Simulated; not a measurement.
# Zn in place of Mg at several sites of MgF2(100) slab (72 atoms), part 3 of 3

Aim: make Zn in place of Mg at several sites of MgF2(100) slab (72 atoms), relax each, and compare their energies.

Kohn-Sham DFT, LDA, PAW (set soft_2), plane waves.

The cell: 24 Mg and 48 F. The Brillouin zone is sampled at Γ only, in a cell whose shortest periodic width is 9 Å. 24 of the 72 atoms are held fixed where they were built.

So far. Step 6 (Zn on a site of Mg, site Mg50): The relaxation converged after 4 steps, 0.0288 eV below its start, with a largest force component of 0.039 eV/Å on the free atoms.

## Step 7: Zn on a site of Mg, site Mg43

The site has 6 bonded neighbours (F6) at 1.97 Å on average. 

input.yaml

```yaml
crystal:
  lattice:
    - [9.156, 0.0, 0.0]
    - [0.0, 9.242, 0.0]
    - [0.0, 0.0, 18.75217]
  atoms:
    [... atom lines 1 to 39 left out ...]
    - { symbol: F, position: [0.00191, 0.64868, 0.48582] }
    - { symbol: F, position: [0.16415, 0.60348, 0.36463] }
    - { symbol: F, position: [0.16721, 0.90186, 0.26609] }
    - { symbol: Zn, position: [0.00167, 0.00247, 0.55656], spin: 0.6 }
    - { symbol: Mg, position: [0.16896, 0.74437, 0.67704] }
    - { symbol: F, position: [0.00292, 0.86095, 0.6336], spin: 0.6 }
    - { symbol: F, position: [0.00193, 0.67953, 0.72693] }
    [... atom lines 47 to 72 left out ...]
magnetization:
  spin_polarized: true
kpoints:
  mp_grid: { grid: [1, 1, 1] }
hamiltonian:
  xc: lda
scf:
  occupations: { method: fermi_dirac, width: 0.025 }
  lower_state_search: "off"
output:
  forces: true
  eigenvalues: true
relax:
  f_tol: 0.05
  max_steps: 90
  constraints:
    - { sites: [0, 2, 4, 5, 12, 14, 16, 17, 24, 26, 28, 29, 36, 38, 40, 41, 48, 50, 52, 53, 60, 62, 64, 65], fix: xyz }
```

Launch:

```console
dft run input.yaml --threads 4 --pin off --max-ram 8192MiB --backend cpu --events-out ev --progress --plain --runs-dir out
```

Numbers of over 12 decimals in the logs are rounded to 6 here.

Log:

```text
[...]
Crystal: 72 atoms, lattice volume = 1586.804 Å³
Basis set: ecut = 420 eV, 31075 PW (Γ)
Bands: 364, of which v1, the nominal top of the filled ones, is band 289 counted from 1 (288 counted from 0)
Symmetry: 1 space group operations
[...]
k-points: 1
[...]
Starting moments: Σ|m| = 4.2 μB on 7 of 72 sites
[...]
SCF iter   1: F=—  HF=-85223.913623 eV  |F-HF|=—  |Δ(HF+E_count)|=         —  Δρ=4.64e-2 (↑3.88e-2 ↓4.64e-2)  dr2=9.70e1  dr2_m=3.12e0  M=0.000 μB ∫|m|=0.609 μB  β_m=0.30  ethr=3.10e-3  ⟨swp⟩=7.5  Hψ=3026  notcnv=0  defer=46
[...]
SCF iter   3: F=—  HF=-85192.541891 eV  |F-HF|=—  |Δ(HF+E_count)|=    4.61e0  Δρ=1.24e-2 (↑1.24e-2 ↓1.20e-2)  dr2=2.97e0  dr2_m=8.43e-1  M=0.000 μB ∫|m|=0.349 μB  β_m=0.30  ethr=2.91e-3  ⟨swp⟩=2.0  Hψ=1054  notcnv=0  defer=142
[...]
SCF iter   7: F=—  HF=-85191.879379 eV  |F-HF|=—  |Δ(HF+E_count)|=   1.62e-2  Δρ=2.19e-3 (↑2.19e-3 ↓2.18e-3)  dr2=1.51e-4  dr2_m=6.94e-2  M=0.000 μB ∫|m|=0.117 μB  β_m=0.30  ethr=5.57e-7  ⟨swp⟩=2.5  Hψ=1172  notcnv=0  defer=142
[...]
SCF iter   9: F=—  HF=-85191.896753 eV  |F-HF|=—  |Δ(HF+E_count)|=   9.47e-3  Δρ=9.94e-5 (↑9.94e-5 ↓8.59e-5)  dr2=1.04e-4  dr2_m=8.17e-5  M=0.000 μB ∫|m|=0.008 μB  β_m=0.69  ethr=8.45e-9  ⟨swp⟩=22.0  Hψ=4625  notcnv=0
[...]
SCF iter  11: F=-85191.896770 eV  HF=-85191.896769 eV  |F-HF|=7.98e-7  |Δ(HF+E_count)|=   1.09e-5  Δρ=1.41e-5 (↑1.41e-5 ↓1.34e-5)  dr2=5.16e-7  dr2_m=2.56e-6  M=0.000 μB ∫|m|=0.001 μB  β_m=0.78  ethr=8.45e-9  ⟨swp⟩=3.5  Hψ=2410  notcnv=0
SCF iter  12: F=-85191.896770 eV  HF=-85191.896771 eV  |F-HF|=1.44e-6  |Δ(HF+E_count)|=   1.83e-6  Δρ=7.28e-6 (↑6.62e-6 ↓7.28e-6)  dr2=1.40e-6  dr2_m=1.42e-7  M=0.000 μB ∫|m|=0.000 μB  ethr=8.94e-11  ⟨swp⟩=1.5  Hψ=2120  notcnv=0
[...]
SCF 1 converged in 12 iterations: F = -85191.896770 eV  dr2 = 1.40e-6
[...]
relax step   1: F+E_penalty+E_count = -85191.89676978 eV  Δ(F+E_penalty+E_count) = +0.000e0 eV  max|allowed force component| = 3.758e-1 eV/Å  Δτ_max = 0.0000 Å  (12 SCF iters, dr2 threshold 6.25e-5 eV, accepted)
[...]
relax step   2: F+E_penalty+E_count = -85191.92709440 eV  Δ(F+E_penalty+E_count) = -3.032e-2 eV  max|allowed force component| = 2.285e-1 eV/Å  Δτ_max = 0.0207 Å  (6 SCF iters, dr2 threshold 8.83e-6 eV, accepted)
[...]
relax step   3: F+E_penalty+E_count = -85191.94167362 eV  Δ(F+E_penalty+E_count) = -1.458e-2 eV  max|allowed force component| = 4.401e-2 eV/Å  Δτ_max = 0.0276 Å  (6 SCF iters, dr2 threshold 3.26e-6 eV, accepted)
[...]
relax step   4: F+E_penalty+E_count = -85191.94167365 eV  Δ(F+E_penalty+E_count) = -2.366e-8 eV  max|allowed force component| = 4.391e-2 eV/Å  Δτ_max = 0.0000 Å  (3 SCF iters, accepted)
SCF converged after 3 iterations
Magnetization: 0.0000 μB (289.0000 up, 289.0000 down)
Absolute magnetization: 0.0000 μB (∫|ρ↑−ρ↓|, with the PAW one-centre terms)
[...]
Per-site moments (μB) at R_I (Å): [(1.7021981849173294e-9, 0.777530), (-5.8680308128858005e-9, 0.804776), (-4.334823501778339e-8, 0.808760), (2.5439870439007896e-7, 0.805768), (6.4080077510441064e-9, 0.760237), [...]
Free energy (F): -85191.941674 eV
[...]
Internal energy: -85191.941674 eV  (E = F + TS)
E sigma→0 (E₀):  -85191.941674 eV
Fermi energy:    0.030163 eV
[...]
Σ components = -85191.941674   (vs F -85191.941674, Δ=0.00e0)
--- Forces (eV/Å), atoms counted from 1 ---
  atom   1  Mg    -1.69381861    -1.19895021    -0.19314796
  atom   2  Mg     0.01709319     0.00666467     0.00271314
  atom   3  F     -0.13030948     0.06403504     0.28875393
  atom   4  F     -0.00754558    -0.01302239     0.01850249
[...]
atom  72  F     -0.02469750    -0.00113824     0.00514571
  max |Σ_I F_I| component: 8.57e-3 eV/Å
--- Band table (eV) ---
[...]
--- Relaxed structure (4 steps of the walk, 4 accepted, 0 SCFs on fresh bases) ---
  F+E_penalty+E_count = -85191.94167365 eV   max|allowed force component| = 4.391e-2 eV/Å
  atoms:
    - { symbol: Mg, position: [0.00838, 0.49837, 0.312210] }
    - { symbol: Mg, position: [0.166939, 0.248838, 0.435131] }
    - { symbol: F, position: [0.00612, 0.348440, 0.386590] }
    - { symbol: F, position: [0.00278895, 0.157251, 0.484016] }
[...]
- { symbol: F, position: [0.831551, 0.897098, 0.512889] }
```

Wall time 2.1 min (4 threads of Arm Neoverse V1, shared host); peak memory 2.9 GiB; 8.1 min of CPU time.

The relaxation converged after 4 steps, 0.0449 eV below its start, with a largest force component of 0.044 eV/Å on the free atoms.

## Step 8: Zn on a site of Mg, site Mg44

The site has 5 bonded neighbours (F5) at 1.96 Å on average. 

Input and log are left out; they have the form of those shown for this kind of step.

The job ended after 2.3 min (4 threads of Arm Neoverse V1, shared host; peak memory 2.9 GiB).

The relaxation converged after 4 steps, 0.0296 eV below its start, with a largest force component of 0.039 eV/Å on the free atoms.

A closer look about the Zn atom, after relaxation: 10 atoms, nearest first, numbered in the order of the input, with positions taken from that point.

```
atom      x      y      z  distance (Å)  bonds     Fx     Fy  Fz (eV/Å)
Zn44   0.00   0.00   0.00          0.00      5   0.00  -0.04       0.03
 F58   1.55  -0.58   0.93          1.90      2  -0.02   0.01      -0.01
 F46  -1.55  -0.58   0.93          1.90      2   0.02   0.01      -0.01
 F47   0.01  -1.35  -1.45          1.98      3   0.00   0.02       0.01
 F45  -1.54   1.09  -0.85          2.08      3  -0.01  -0.01       0.00
 F57   1.55   1.08  -0.86          2.08      3   0.01  -0.01       0.01
Mg56   3.06   0.02  -0.05          3.06      5   0.00   0.02      -0.02
Mg68  -3.06   0.02  -0.05          3.06      5   0.00   0.02      -0.02
 F48   0.00   1.45  -3.14          3.46      3   0.00   0.00       0.01
 Mg7  -1.53  -2.28  -2.28          3.57      6   0.01   0.00       0.00
```

The column of bonds counts only the pairs F-Mg within 2.58 Å, F-Zn within 2.38 Å; other neighbours, such as metal atoms beside each other in a compound, aren't counted, and periodic images can show an atom twice.

Atoms held fixed keep their forces.

The largest move is 0.05 Å, by Zn44.

## Step 9: Zn on a site of Mg, site Mg31

The site has 6 bonded neighbours (F6) at 1.97 Å on average. 

Input and log are left out; they have the form of those shown for this kind of step.

Elapsed: 2.1 min, on 4 threads of Arm Neoverse V1, shared host; peak memory 2.9 GiB; 8.2 min of CPU time.

The relaxation converged after 4 steps, 0.0465 eV below its start, with a largest force component of 0.037 eV/Å on the free atoms.

Local excerpt of 10 atoms (numbers count through the whole input) about the Zn atom, after relaxation; x, y, z are measured from there.

```
atom      x      y      z  distance (Å)  bonds     Fx     Fy  Fz (eV/Å)
Zn31   0.00   0.00   0.00          0.00      6   0.00   0.00       0.01
 F33   0.00  -1.31   1.45          1.96      3   0.00   0.02       0.00
 F64   0.00   1.36  -1.46          2.00      3   0.00   0.00       0.00
 F59  -1.56   0.96   0.84          2.01      3  -0.04  -0.01      -0.01
 F71   1.55   0.96   0.84          2.01      3   0.04  -0.01      -0.01
 F36   1.55  -0.90  -0.92          2.01      3   0.03   0.00       0.00
 F24  -1.55  -0.93  -0.91          2.02      3  -0.03   0.00       0.00
Mg19  -3.06  -0.02  -0.01          3.06      6   0.03   0.00       0.00
 Mg7   3.07   0.00  -0.01          3.07      6  -0.03   0.01       0.00
 F28   0.00  -3.17  -1.42          3.47      3   0.00   0.01       0.00
```

The column of bonds counts only the pairs F-Mg within 2.58 Å, F-Zn within 2.38 Å; other neighbours, such as metal atoms beside each other in a compound, aren't counted, and periodic images can show an atom twice.

Atoms held fixed keep their forces.

The largest move is 0.05 Å, by F59.

## Step 10: The sites compared

All these cells hold the same atoms, so their energies can be compared with no chemical potential.

```
site  neighbours  mean distance (Å)  atoms within 6 Å  energy over the best site (eV)  before relaxation (eV)  gain on relaxing (eV)
Mg44          F5               1.96                57                            0.00                    0.00                   0.03
Mg20          F5               1.95                57                            0.00                    0.00                   0.03
Mg50          F6               1.98                79                            0.20                    0.20                   0.03
Mg43          F6               1.97                78                            0.21                    0.23                   0.04
Mg31          F6               1.97                79                            0.22                    0.24                   0.05
```

Neighbours are those of the relaxed host within 2.58 Å (F-Mg); other pairs aren't counted.

## Step 11: Findings

The cheapest site is Mg44 (5 neighbours, F5); the dearest, Mg31 (6 neighbours, F6), costs 0.22 eV more. Mg20 lies within 0.02 eV of the cheapest, a tie at this tolerance. By coordination the energies over the best site are 0.00 eV with 5 neighbours and 0.20 to 0.22 eV with 6 neighbours. Relaxation gains 0.029 to 0.047 eV and leaves the best site the same.

**Limits.** Defects are neutral and interact with their images. The reference ran with gaussian smearing of 0.025 eV, but 5 of the 5 defect cells with fermi-dirac smearing of 0.025 eV, spin polarised. Held atoms near a site can't respond, which biases energies and gains. In the spin-polarised runs the search for a state of lower energy was switched off. Only 5 of the 24 Mg sites were tried; unless symmetry makes the others alike to these, a cheaper one may exist. 24 atoms were held in place, and force statistics include the forces on them.

The DFT runs together took 12 min of wall time.

[Logs are printed without paths, hosts, clocks, repeated set-up lines and the standing remarks that a program may print on its own settings, such as how far it seeks lower states.]

[Hosts, paths, dates, database ids (printed as entryN), source tags and the programs' standing remarks are cut or masked in the printed files.]
